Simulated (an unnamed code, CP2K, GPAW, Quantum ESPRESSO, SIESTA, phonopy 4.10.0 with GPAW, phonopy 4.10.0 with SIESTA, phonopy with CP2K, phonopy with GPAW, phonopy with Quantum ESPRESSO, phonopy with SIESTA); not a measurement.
# ZnIn (Fm-3m): modes at Γ in several programs, part 2 of 2

Wanted: relaxed cell and Γ modes of ZnIn (Fm-3m), from more than one program.

Quantum ESPRESSO 7.5; DFT LDA, plane waves, GBRV ultrasoft pseudopotentials (first level; the others are named where they enter).

So far, highest optical zone-centre mode (no LO-TO term) (cm⁻¹): step 5 (force constants by phonopy, Quantum ESPRESSO LDA (own cell)) 146.

The structure was built from a prototype and need not be the compound's stable phase.

### 8. Force constants by phonopy, GPAW LDA (own cell)

Level of this step: DFT LDA, scalar-relativistic, plane waves, GPAW PAW setups (phonopy 4.10.0 with GPAW).

The input, phonons.py:

```python
import numpy as np
import phonopy

ph = phonopy.load('phonopy_disp.yaml', produce_fc=False, is_nac=False)
f = np.load('forces.npy')
ph.forces = f - f.mean(axis=1, keepdims=True)
ph.produce_force_constants()
ph.symmetrize_force_constants()
ph.run_qpoints([[0, 0, 0]])
print('THz', np.round(ph.qpoints.frequencies[0], 3))
ph.set_irreps([0, 0, 0], degeneracy_tolerance=0.05)
ph.show_irreps()
```

Command:

```bash
$ python phonons.py
```

The program printed:

```text
THz [-0.     0.     0.     4.304  4.304  4.304]

-------------------------------
  Irreducible representations
-------------------------------
q-point: [0. 0. 0.]
Point group: m-3m
Point group at q-point: m-3m

Original rotation matrices:

     1         2         3         4         5         6
 --------  --------  --------  --------  --------  --------
  1  0  0  -1  0  0   1  1  1  -1 -1 -1   0  1  0   0 -1  0
  0  1  0   0 -1  0   0  0 -1   0  0  1   1  0  0  -1  0  0
  0  0  1   0  0 -1  -1  0  0   1  0  0  -1 -1 -1   1  1  1

     7         8         9        10        11        12
 --------  --------  --------  --------  --------  --------
  0  0 -1   0  0  1  -1 -1 -1   1  1  1   0 -1  0   0  1  0
  1  1  1  -1 -1 -1   0  0  1   0  0 -1  -1  0  0   1  0  0
  0 -1  0   0  1  0   0  1  0   0 -1  0   0  0 -1   0  0  1

    13        14        15        16        17        18
 --------  --------  --------  --------  --------  --------
  0  0  1   0  0 -1  -1  0  0   1  0  0   0  0  1   0  0 -1
 -1 -1 -1   1  1  1   0 -1  0   0  1  0   1  0  0  -1  0  0
  1  0  0  -1  0  0   1  1  1  -1 -1 -1   0  1  0   0 -1  0

    19        20        21        22        23        24
 --------  --------  --------  --------  --------  --------
 -1  0  0   1  0  0  -1 -1 -1   1  1  1   0 -1  0   0  1  0
  1  1  1  -1 -1 -1   0  1  0   0 -1  0   0  0 -1   0  0  1
  0  0 -1   0  0  1   1  0  0  -1  0  0   1  1  1  -1 -1 -1

    25        26        27        28        29        30
 --------  --------  --------  --------  --------  --------
  0  1  0   0 -1  0   0  0 -1   0  0  1   1  0  0  -1  0  0
 -1 -1 -1   1  1  1   0 -1  0   0  1  0   0  0  1   0  0 -1
  0  0  1   0  0 -1  -1  0  0   1  0  0  -1 -1 -1   1  1  1

    31        32        33        34        35        36
 --------  --------  --------  --------  --------  --------
  1  1  1  -1 -1 -1   0  1  0   0 -1  0   0  0 -1   0  0  1
[...]
37        38        39        40        41        42
 --------  --------  --------  --------  --------  --------
[...]
43        44        45        46        47        48
 --------  --------  --------  --------  --------  --------
[...]
Transformation matrix:

 0.000  0.500  0.500
 0.500  0.000  0.500
 0.500  0.500 -0.000

Rotation matrices after transformation matrix:

     E         i        C4        S4       C4^2       sgh
 --------  --------  --------  --------  --------  --------
[...]
C4        S4       C4^2       sgh       C2        sgd
 --------  --------  --------  --------  --------  --------
[...]
C4^2       sgh       C2        sgd       C3        S6
 --------  --------  --------  --------  --------  --------
[...]
C2        sgd       C3        S6        C4        S4
 --------  --------  --------  --------  --------  --------
[...]
C3        S6        C2        sgd       C3        S6
 --------  --------  --------  --------  --------  --------
[...]
C4        S4        C3        S6        C4        S4
 --------  --------  --------  --------  --------  --------
[...]
0  1  0   0 -1  0   0  0  1   0  0 -1   0  0  1   0  0 -1
  1  0  0  -1  0  0   1  0  0  -1  0  0   0 -1  0   0  1  0

    C3        S6        C2        sgd       C3        S6
 --------  --------  --------  --------  --------  --------
  0 -1  0   0  1  0  -1  0  0   1  0  0   0 -1  0   0  1  0
  0  0  1   0  0 -1   0  0  1   0  0 -1   0  0 -1   0  0  1
 -1  0  0   1  0  0   0  1  0   0 -1  0   1  0  0  -1  0  0

    C2        sgd       C3        S6        C4        S4
 --------  --------  --------  --------  --------  --------
 -1  0  0   1  0  0   0  1  0   0 -1  0   1  0  0  -1  0  0
  0  0 -1   0  0  1   0  0 -1   0  0  1   0  0 -1   0  0  1
  0 -1  0   0  1  0  -1  0  0   1  0  0   0  1  0   0 -1  0

Character table:

  1 (  -0.000): T1u
    ( 3,   0.0) ( 3, 180.0) ( 1,   0.0) ( 1, 180.0) ( 1, 180.0) ( 1,   0.0)
    ( 1,   0.0) ( 1, 180.0) ( 1, 180.0) ( 1,   0.0) ( 1, 180.0) ( 1,   0.0)
    ( 1, 180.0) ( 1,   0.0) ( 1, 180.0) ( 1,   0.0) ( 0,   0.0) ( 0,   0.0)
    ( 1, 180.0) ( 1,   0.0) ( 0,   0.0) ( 0,   0.0) ( 1,   0.0) ( 1, 180.0)
    ( 0,   0.0) ( 0,   0.0) ( 1, 180.0) ( 1,   0.0) ( 0,   0.0) ( 0,   0.0)
    ( 1,   0.0) ( 1, 180.0) ( 0,   0.0) ( 0,   0.0) ( 1,   0.0) ( 1, 180.0)
    ( 0,   0.0) ( 0,   0.0) ( 1, 180.0) ( 1,   0.0) ( 0,   0.0) ( 0,   0.0)
    ( 1, 180.0) ( 1,   0.0) ( 0,   0.0) ( 0,   0.0) ( 1,   0.0) ( 1, 180.0)

  4 (   4.304): T1u
    ( 3,   0.0) ( 3, 180.0) ( 1,   0.0) ( 1, 180.0) ( 1, 180.0) ( 1,   0.0)
    ( 1,   0.0) ( 1, 180.0) ( 1, 180.0) ( 1,   0.0) ( 1, 180.0) ( 1,   0.0)
    ( 1, 180.0) ( 1,   0.0) ( 1, 180.0) ( 1,   0.0) ( 0,   0.0) ( 0,   0.0)
    ( 1, 180.0) ( 1,   0.0) ( 0,   0.0) ( 0,   0.0) ( 1,   0.0) ( 1, 180.0)
    ( 0,   0.0) ( 0,   0.0) ( 1, 180.0) ( 1,   0.0) ( 0,   0.0) ( 0,   0.0)
    ( 1,   0.0) ( 1, 180.0) ( 0,   0.0) ( 0,   0.0) ( 1,   0.0) ( 1, 180.0)
    ( 0,   0.0) ( 0,   0.0) ( 1, 180.0) ( 1,   0.0) ( 0,   0.0) ( 0,   0.0)
    ( 1, 180.0) ( 1,   0.0) ( 0,   0.0) ( 0,   0.0) ( 1,   0.0) ( 1, 180.0)
```

Numbers from this step:

* highest optical zone-centre mode (no LO-TO term): 143.6 cm⁻¹
* lowest optical zone-centre mode: 143.6 cm⁻¹

No LO-TO term; unit eigenvectors of the mass-weighted matrix. The modes at Γ (shares of kinetic energy by element, %):

| mode | frequency (cm⁻¹) | symmetry | In % | Zn % |
| --- | --- | --- | --- | --- |
| 1 | 0.0 | T1u | 64 | 36 |
| 2 | 0.0 | T1u | 64 | 36 |
| 3 | 0.0 | T1u | 64 | 36 |
| 4 | 143.6 | T1u | 36 | 64 |
| 5 | 143.6 | T1u | 36 | 64 |
| 6 | 143.6 | T1u | 36 | 64 |

The highest optical mode goes from 146.4 cm⁻¹ in the first level to 143.6 cm⁻¹, in a cell 0.5 % larger, which alone would push it that way.

### 9. Side by side: Quantum ESPRESSO LDA GBRV ultrasoft 45 (own cell) and GPAW LDA 600 (own cell)

Modes are matched by rank at each shared wavevector, so modes of unlike symmetry can be paired where their order differs.

Numbers from this step:

- root-mean-square difference: 2.87 cm⁻¹
- largest difference: 2.87 cm⁻¹

Mode numbers are those of the first run; the acoustic modes at Γ are left out. Frequencies side by side, by row:

| q (reciprocal lattice) | mode | Quantum ESPRESSO LDA GBRV ultrasoft 45 (own cell) (cm⁻¹) | GPAW LDA 600 (own cell) (cm⁻¹) |
| --- | --- | --- | --- |
| 0 0 0 | 4 | 146.4 | 143.6 |
| 0 0 0 | 5 | 146.4 | 143.6 |
| 0 0 0 | 6 | 146.4 | 143.6 |

The largest difference on the solved modes is 2.9 cm⁻¹, 2.0 % of the first level's highest frequency.

### 10. Displaced cells, SIESTA LDA SZP

Strictly confined atomic orbitals (SZP) keep the basis small; forces then carry an error of the basis and a ripple from the real-space grid.

This step: DFT LDA, numerical atomic orbitals (SZP), PseudoDojo norm-conserving pseudopotentials converted to PSML (SIESTA 5.4.2).

The input, forces.py:

```python
import os
import numpy as np
from ase.io import read, write
from ase.units import Rydberg
from ase.calculators.siesta import Siesta
from ase.calculators.siesta.parameters import Species
from glob import glob

def calculator(label):
    return Siesta(label='siesta', directory=label, command='mpirun -n 4 siesta < PREFIX.fdf > PREFIX.out', xc='PW92', basis_set='SZP',
                  energy_shift=0.002 * Rydberg, mesh_cutoff=800 * Rydberg, spin='non-polarized', pseudo_path=os.path.abspath('pseudo'), symlink_pseudos=True,
                  species=[Species(symbol=e, basis_set='SZP', pseudopotential=e + '.psml') for e in ['In', 'Zn']],
                  fdf_arguments={'kgrid.MonkhorstPack': ['14 0 0 0.0', '0 14 0 0.0', '0 0 14 0.0'], 'SCF.DM.Tolerance': 1e-6, 'MaxSCFIterations': 200, 'SCF.MustConverge': True,
                                 'ElectronicTemperature': '0.1 eV', 'SCF.Mixer.Weight': 0.2, 'SCF.Mixer.History': 8, 'Diag.ParallelOverK': True,
                                 'Grid.CellSampling': ['0.5 0.5 0.0', '0.5 0.0 0.5', '0.0 0.5 0.5']})

forces = []
for name in sorted(glob('POSCAR-*')):
    atoms = read(name, format='vasp')
    atoms.calc = calculator(name.replace('POSCAR', 'disp'))
    forces.append(atoms.get_forces())
    print(name, 'energy', round(atoms.get_potential_energy(), 6), 'eV  largest force', round(float(abs(forces[-1]).max()), 5), 'eV/A', flush=True)
np.save('forces.npy', np.array(forces))
```

The input, POSCAR:

```
In Zn
 1.0000000000000000
     0.0000000000000000    2.7425104999999959    2.7425104999999972
     2.7425104999999985    0.0000000000000000    2.7425104999999981
     2.7425104999999985    2.7425104999999967    0.0000000000000000
 In  Zn 
   1   1
Direct
  0.0000000000000000  0.0000000000000000  0.0000000000000000
  0.5000000000000000  0.5000000000000000  0.5000000000000000
```

The input, displace.py:

```python
import phonopy
from phonopy.interface.calculator import read_crystal_structure, write_supercells_with_displacements

cell, info = read_crystal_structure('POSCAR', interface_mode='vasp')
ph = phonopy.Phonopy(cell, supercell_matrix=[1, 1, 1], primitive_matrix='P')
ph.generate_displacements(distance=0.01)
write_supercells_with_displacements('vasp', ph.supercell, ph.supercells_with_displacements)
ph.save('phonopy_disp.yaml')
print(len(ph.supercells_with_displacements), 'displaced supercells of', len(ph.supercell), 'atoms')
```

Command:

```bash
$ python displace.py
$ python forces.py
```

The program printed:

```text
POSCAR-001 energy -7485.63646 eV  largest force 0.02655 eV/A
POSCAR-002 energy -7485.636455 eV  largest force 0.02677 eV/A
```

Worked out from the results:

```
net force left over, by displaced cell : 2.50e-4, 4.70e-4 eV/Å
```

The largest force component is 0.027 eV/Å.

### 11. Force constants by phonopy, SIESTA LDA SZP

phonons.py is that of step 8.

Command:

```bash
$ python phonons.py
```

The program printed:

```text
THz [-0.     0.     0.     4.687  4.687  4.687]

-------------------------------
  Irreducible representations
-------------------------------
q-point: [0. 0. 0.]
Point group: m-3m
Point group at q-point: m-3m

Original rotation matrices:

     1         2         3         4         5         6
 --------  --------  --------  --------  --------  --------
  1  0  0  -1  0  0   1  1  1  -1 -1 -1   0  1  0   0 -1  0
  0  1  0   0 -1  0   0  0 -1   0  0  1   1  0  0  -1  0  0
  0  0  1   0  0 -1  -1  0  0   1  0  0  -1 -1 -1   1  1  1

     7         8         9        10        11        12
 --------  --------  --------  --------  --------  --------
[...]
13        14        15        16        17        18
 --------  --------  --------  --------  --------  --------
[...]
37        38        39        40        41        42
[...]
43        44        45        46        47        48
[...]
Transformation matrix:

 0.000  0.500  0.500
 0.500 -0.000  0.500
 0.500  0.500  0.000

[...]
C4        S4       C4^2       sgh       C2        sgd
[...]
C4^2       sgh       C2        sgd       C3        S6
[...]
C2        sgd       C3        S6        C4        S4
[...]
C3        S6        C2        sgd       C3        S6
[...]
C4        S4        C3        S6        C4        S4
[...]
C3        S6        C2        sgd       C3        S6
 --------  --------  --------  --------  --------  --------
[...]
C2        sgd       C3        S6        C4        S4
 --------  --------  --------  --------  --------  --------
[...]
0  0 -1   0  0  1   0  0 -1   0  0  1   0  0 -1   0  0  1
  0 -1  0   0  1  0  -1  0  0   1  0  0   0  1  0   0 -1  0

Character table:

  1 (   0.000): T1u
    ( 3,   0.0) ( 3, 180.0) ( 1,   0.0) ( 1, 180.0) ( 1, 180.0) ( 1,   0.0)
    ( 1,   0.0) ( 1, 180.0) ( 1, 180.0) ( 1,   0.0) ( 1, 180.0) ( 1,   0.0)
    ( 1, 180.0) ( 1,   0.0) ( 1, 180.0) ( 1,   0.0) ( 0,   0.0) ( 0,   0.0)
[...]
4 (   4.687): T1u
[...]
( 0,   0.0) ( 0,   0.0) ( 1, 180.0) ( 1,   0.0) ( 0,   0.0) ( 0,   0.0)
    ( 1, 180.0) ( 1,   0.0) ( 0,   0.0) ( 0,   0.0) ( 1,   0.0) ( 1, 180.0)
```

Numbers from this step:

```
highest optical zone-centre mode (no LO-TO term) : 156.3 cm⁻¹
lowest optical zone-centre mode                  : 156.3 cm⁻¹
```

No LO-TO term; unit eigenvectors of the mass-weighted matrix. The modes at Γ (shares of kinetic energy by element, %):

| mode | frequency (cm⁻¹) | symmetry | In % | Zn % |
| --- | --- | --- | --- | --- |
| 1 | 0.0 | T1u | 64 | 36 |
| 2 | 0.0 | T1u | 64 | 36 |
| 3 | 0.0 | T1u | 64 | 36 |
| 4 | 156.3 | T1u | 36 | 64 |
| 5 | 156.3 | T1u | 36 | 64 |
| 6 | 156.3 | T1u | 36 | 64 |

The highest optical mode goes from 146 cm⁻¹ in the first level to 156 cm⁻¹ in the same cell.

### 12. The two compared: Quantum ESPRESSO LDA GBRV ultrasoft 45 (own cell) and SIESTA LDA SZP

Numbers from this step:

| Property | Result |
| --- | --- |
| root-mean-square difference | 9.89 cm⁻¹ |
| largest difference | 9.89 cm⁻¹ |

Optical modes, paired by symmetry label. Frequencies side by side, by row:

| q (reciprocal lattice) | mode | Quantum ESPRESSO LDA GBRV ultrasoft 45 (own cell) (cm⁻¹) | SIESTA LDA SZP (cm⁻¹) |
| --- | --- | --- | --- |
| 0 0 0 | 4 | 146.4 | 156.3 |
| 0 0 0 | 5 | 146.4 | 156.3 |
| 0 0 0 | 6 | 146.4 | 156.3 |

The largest difference on the solved modes is 9.9 cm⁻¹, 6.8 % of the first level's highest frequency, on a mode that goes from 146 to 156 cm⁻¹.

### 13. All levels side by side

Results are set side by side.

Optical modes at the zone centre, no LO-TO term. Levels:

| level | volume (Å³/atom) | highest (cm⁻¹) | median (cm⁻¹) | lowest optical (cm⁻¹) | imaginary modes |
| --- | --- | --- | --- | --- | --- |
| Quantum ESPRESSO LDA GBRV ultrasoft 45 (own cell) | 20.63 | 146.4 | 146.4 | 146.4 | 0 |
| GPAW LDA 600 (own cell) | 20.73 | 143.6 | 143.6 | 143.6 | 0 |
| SIESTA LDA SZP | 20.63 | 156.3 | 156.3 | 156.3 | 0 |

The highest mode spans 143.6 to 156.3 cm⁻¹ over the rows.

### 14. Results

- space group after relaxation: Fm-3m
- highest and lowest optical mode, Quantum ESPRESSO LDA GBRV ultrasoft 45 (own cell): 146 and 146 cm⁻¹
- highest and lowest optical mode, GPAW LDA 600 (own cell): 144 and 144 cm⁻¹
- highest and lowest optical mode, SIESTA LDA SZP: 156 and 156 cm⁻¹
- highest optical zone-centre mode (no LO-TO term) (first level): 146.4 cm⁻¹

What this shows: With Quantum ESPRESSO LDA the optical modes of ZnIn at the zone centre lie at 146 cm⁻¹, so it is stable at Γ. In the first level's cell, SIESTA LDA SZP misses Quantum ESPRESSO LDA GBRV ultrasoft 45 by 6.8 % of its highest frequency (root mean square). Each in its own relaxed cell, GPAW LDA 600 misses Quantum ESPRESSO LDA GBRV ultrasoft 45 by 2.0 % of its highest frequency (root mean square). GPAW LDA 600 (own cell) and SIESTA LDA SZP stand 8.7 % apart by the same measure. Where modes are paired by rank, a crossing of modes can hide larger changes than these shares show. Run on this crystal but set aside and not shown: CP2K GFN1-xTB (far from the first level; it missed the first level by 3702 % in the root mean square). No row of the table has an imaginary mode at the zone centre; other wavevectors were not solved. These are harmonic frequencies at zero temperature: anharmonic shifts and linewidths and thermal expansion are left out. In a metal the frequencies hang on the k mesh and the smearing, most of all near Kohn anomalies. The runs are without spin polarisation, although the cell has an odd electron count or an open d or f shell, so a magnetic state was not tested. The unnamed code's run uses PAW files made for PBE under another functional. The structure is a hypothetical one, built on a prototype. The electrons are smeared by 0.1 eV in the forces, which acts like an electron temperature; in a metal or semimetal, modes can move by several per cent with it and with the k mesh.

[Host names and launcher messages were left out of these logs when they were recorded.]

[Logs are printed without paths, hosts, clocks, repeated set-up lines and the standing remarks that a program may print on its own settings, such as how far it seeks lower states.]

[Hosts, paths, dates, database ids (printed as entryN), source tags and the programs' standing remarks are cut or masked in the printed files.]
